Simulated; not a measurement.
**What other settings do to the phonons of CaCd2AsP (built on the sites of a database entry of CaCd2P2)**

Which inputs matter for the phonons of CaCd2AsP (built on the sites of a database entry of CaCd2P2), and which break the run?

Calculated with an electronic-structure code; DFT r2SCAN, scalar-relativistic, plane waves, PAW.

Most raw output is cut from this account.

The structure was built from a prototype and need not be the compound's stable phase.

## (1) Set-up

It takes space group P3m1 (No. 156, trigonal). The conventional cell has a = 4.348 Å, b = 4.348 Å, c = 7.118 Å, α = 90.00°, β = 90.00°, γ = 120.00°. Nearest to Ca lie 3 P at 3.03 Å and 3 As at 3.04 Å. Cd has 3 As at 2.68 Å and 1 P at 2.77 Å nearest. Nearest to Cd lie 3 P at 2.65 Å and 1 As at 2.88 Å. Nearest to P lie 4 Cd at 2.65 to 2.77 Å and 3 Ca at 3.03 Å. Nearest to As lie 4 Cd at 2.68 to 2.88 Å and 3 Ca at 3.04 Å. Farther neighbours are not listed.

## (2) Modes at Γ

The cell comes from relaxations at this level that are not shown. The zone centre comes first: it holds the modes that light can see, as far as symmetry allows. The response to a homogeneous field gives the Born charges and the dielectric tensor.

input.yaml

```yaml
crystal:
  lattice:
    - [4.3481356135, 2.9093e-06, 0.0]
    - [-2.1740703263, 3.7655944457, 0.0]
    - [0.0, 0.0, 7.1184589864]
  atoms:
    - { symbol: Ca, position: [0.0, 0.0, 0.0047877467] }
    - { symbol: Cd, position: [0.3333333333, 0.6666666667, 0.6305402024] }
    - { symbol: Cd, position: [0.6666666667, 0.3333333333, 0.3590679835] }
    - { symbol: P, position: [0.3333333333, 0.6666666667, 0.2419037035] }
    - { symbol: As, position: [0.6666666667, 0.3333333333, 0.763700364] }
kpoints:
  mp_grid: { grid: [6, 6, 4] }
hamiltonian:
  xc: r2scan
scf:
  occupations: { method: fixed }
output:
  eigenvalues: true
phonons:
  method: dfpt
  dielectric: true
  rigid_motions: translations
```

Command:

```console
$ dft run input.yaml --threads 8 --pin off --max-ram 14336MiB --backend cpu --events-out ev --progress --plain --runs-dir out
```

The job ended after 6.3 min (8 threads of Arm Neoverse V2, shared host; peak memory 6.4 GiB).

Numbers from this step:

```
gap on the k-mesh                                       : 0.9833 eV
volume per atom                                         : 23.31 Å³
sum-rule residual before enforcement                    : 1.12e-4 eV/Å²
miss of the charge sum rule                             : 0.004549 e
estimated error of the dielectric tensor                : 0.05815
estimated error of the Born charges                     : 0.03414 e
point group                                             : 3m
highest optical mode at the zone centre (no LO-TO term) : 225.4 cm⁻¹
lowest optical zone-centre mode                         : 70.89 cm⁻¹
mean high-frequency dielectric constant                 : 10.69
largest Born charge (third of the trace)                : -3.474 e
mean static dielectric constant                         : 20.92
top of the zone-centre spectrum with the field          : 274.3 cm⁻¹
```

Without the LO-TO term. Patterns of degenerate modes are one choice out of their space. The modes at Γ (shares of kinetic energy by element, %):

| mode | frequency (cm⁻¹) | symmetry | Ca % | Cd % | P % | As % |
| --- | --- | --- | --- | --- | --- | --- |
| 1 | 0.0 | acoustic | 11 | 61 | 8 | 20 |
| 2 | 0.0 | acoustic | 11 | 61 | 8 | 20 |
| 3 | 0.0 | acoustic | 11 | 61 | 8 | 20 |
| 4 | 70.9 | E | 0 | 77 | 8 | 15 |
| 5 | 70.9 | E | 0 | 77 | 8 | 15 |
| 6 | 98.9 | A1 | 0 | 99 | 1 | 0 |
| 7 | 130.3 | E | 72 | 24 | 1 | 3 |
| 8 | 130.3 | E | 72 | 24 | 1 | 3 |
| 9 | 136.2 | A1 | 2 | 25 | 6 | 66 |
| 10 | 175.5 | E | 14 | 24 | 0 | 62 |
| 11 | 175.5 | E | 14 | 24 | 0 | 62 |
| 12 | 193.8 | A1 | 87 | 13 | 0 | 0 |
| 13 | 222.6 | A1 | 0 | 2 | 84 | 14 |
| 14 | 225.4 | E | 3 | 14 | 82 | 1 |
| 15 | 225.4 | E | 3 | 14 | 82 | 1 |

Displacements in mode 4 (70.9 cm⁻¹), the largest set to 1:
```
Ca1  0.06  0.03  0.00
Cd2 -0.79 -0.43  0.00
Cd3  1.00  0.55  0.00
P4   0.80  0.44  0.00
As5 -0.68 -0.37  0.00
```

Displacements in mode 12 (193.8 cm⁻¹), the largest set to 1:
```
Ca1  0.00  0.00  1.00
Cd2  0.00  0.00 -0.16
Cd3  0.00  0.00 -0.17
P4   0.00  0.00 -0.06
As5  0.00  0.00 -0.02
```

Before it was imposed, the acoustic sum rule was missed by 1.1e-4 eV/Å² and the charge sum rule by 0.0045 e. Small misses are needed for a sound result but don't prove that mesh and cutoff are converged. The lowest optical mode is real, 70.9 cm⁻¹.

The log warns of the k mesh: “the force constants stand on the 6×6×4 k-mesh, whose period is 8.52 times the interband length at k = (0.0000, 0.0000, 0.0000), direct gap 0.983 eV, under 14: take them and everything formed from them as unconverged”.

## (3) Phonons on a q mesh

The mesh has a single point along some directions, so zone-edge points there are not solved. Linear response on a 2×2×1 q mesh gives force constants as far as a supercell of that size would, and the tensors from the zone-centre run are typed in so that the long-range dipole term is interpolated apart.

input.yaml, the sections that differ from step 2:

```yaml
phonons:
  method: dfpt
  qmesh: [2, 2, 1]
  temperatures: { t_max: 1000, t_step: 50 }
  qpath:
    path:
      - [[0.0, 0.0, 0.0], [0.5, 0.0, 0.0], [0.33333333, 0.33333333, 0.0], [0.0, 0.0, 0.0], [0.0, 0.0, 0.5], [0.5, 0.0, 0.5], [0.33333333, 0.33333333, 0.5], [0.0, 0.0, 0.5]]
      - [[0.5, 0.0, 0.5], [0.5, 0.0, 0.0]]
      - [[0.33333333, 0.33333333, 0.5], [0.33333333, 0.33333333, 0.0]]
    npoints: 10
  non_analytic_term:
    high_frequency_dielectric_tensor: [[10.8641, 0.0, 0.0], [0.0, 10.8641, 0.0], [0.0, 0.0, 10.3291]]
    born_effective_charges:
      - { species: Ca, tensor: [[2.5169, 0.0, 0.0], [0.0, 2.5169, 0.0], [0.0, 0.0, 3.1692]] }
      - { species: Cd, tensor: [[2.1384, 0.0, 0.0], [0.0, 2.1384, 0.0], [0.0, 0.0, 1.6655]] }
      - { species: Cd, tensor: [[2.151, 0.0, 0.0], [0.0, 2.151, 0.0], [0.0, 0.0, 1.8698]] }
      - { species: P, tensor: [[-3.4743, 0.0, 0.0], [0.0, -3.4743, 0.0], [0.0, 0.0, -3.4723]] }
      - { species: As, tensor: [[-3.332, 0.0, 0.0], [0.0, -3.332, 0.0], [0.0, 0.0, -3.2322]] }
    source: "zone-centre run at this cell"
# crystal, kpoints, hamiltonian, scf, output: as in step 2
```

Run time: 7.2 min. Hardware: 8 threads; peak memory 4.6 GiB.

This step gave:

* sum-rule residual before enforcement: 1.24e-4 eV/Å²
* lowest mode on the q mesh (acoustic modes at Γ apart): 52.85 cm⁻¹
* highest frequency at a solved wavevector (no LO-TO term at Γ): 282.7 cm⁻¹

Frequencies (cm⁻¹) solved at each irreducible wavevector; negative means imaginary. Frequencies by wavevector, by row:

| q in reciprocal lattice units | star | mode 1 | mode 2 | mode 3 | mode 4 | mode 13 | mode 14 | mode 15 |
| --- | --- | --- | --- | --- | --- | --- | --- | --- |
| 0 0 0 | 1 | 0 | 0 | 0 | 70.9 | 222.6 | 225.4 | 225.4 |
| 0 -0.5 0 | 3 | 52.9 | 63.1 | 77.6 | 80.5 | 223.8 | 245.2 | 282.7 |

Symmetry leaves 2 wavevectors to solve. The lowest mode among them, the acoustic zeros apart, lies at q = (0, -0.5, 0) and is real, 52.9 cm⁻¹.

## (4) Test: Fermi-Dirac smearing 1 eV

The change under test: Fermi-Dirac smearing 1 eV. Smearing changes how the states near the Fermi level or the gap screen a displacement. Against the base run the input also has no typed dielectric and Born tensors and a cap on SCF iterations.

input.yaml, the sections that differ from step 3:

```yaml
scf:
  occupations: { method: fermi_dirac, width: 1.0 }
  max_iter: 60
phonons:
  method: dfpt
  qmesh: [2, 2, 1]
  temperatures: { t_max: 1000, t_step: 50 }
  qpath:
    path:
      - [[0.0, 0.0, 0.0], [0.5, 0.0, 0.0], [0.33333333, 0.33333333, 0.0], [0.0, 0.0, 0.0], [0.0, 0.0, 0.5], [0.5, 0.0, 0.5], [0.33333333, 0.33333333, 0.5], [0.0, 0.0, 0.5]]
      - [[0.5, 0.0, 0.5], [0.5, 0.0, 0.0]]
      - [[0.33333333, 0.33333333, 0.5], [0.33333333, 0.33333333, 0.0]]
    npoints: 10
# crystal, kpoints, hamiltonian, output: as in step 3
```

It took 12 min on 8 threads; peak memory 5 GiB; 1.5 h of CPU time.

The run finished. A setting was moved off its sound value on purpose, so it serves as a test and not as the result.

The fault put into the input: a smearing of electronvolts.

## (5) Outcome

```json
{
  "highest optical mode at the zone centre (no LO-TO term), base": "225 cm⁻¹",
  "lowest optical zone-centre mode, base": "70.9 cm⁻¹"
}
```

**Reading.** With Fermi-Dirac smearing 1 eV the modes on the same q mesh, paired by rank, move by up to 40.3 cm⁻¹, and the result is not to be trusted. With the field response the log warns that the k mesh is coarse for the force constants too, so the frequencies may not be converged. The q mesh is too sparse to interpolate, so only the solved wavevectors are given. The program warns that the interpolation holds no quadrupole term, so branches close to Γ can be off in this crystal. The starting cell was built on a prototype and not taken from a measurement, so the phase need not exist. These are harmonic frequencies at zero temperature: anharmonic shifts, linewidths and thermal expansion are left out.

[Logs are printed without paths, hosts, clocks, repeated set-up lines and the standing remarks that a program may print on its own settings, such as how far it seeks lower states.]

[Hosts, paths, dates, database ids (printed as entryN), source tags and the programs' standing remarks are cut or masked in the printed files.]
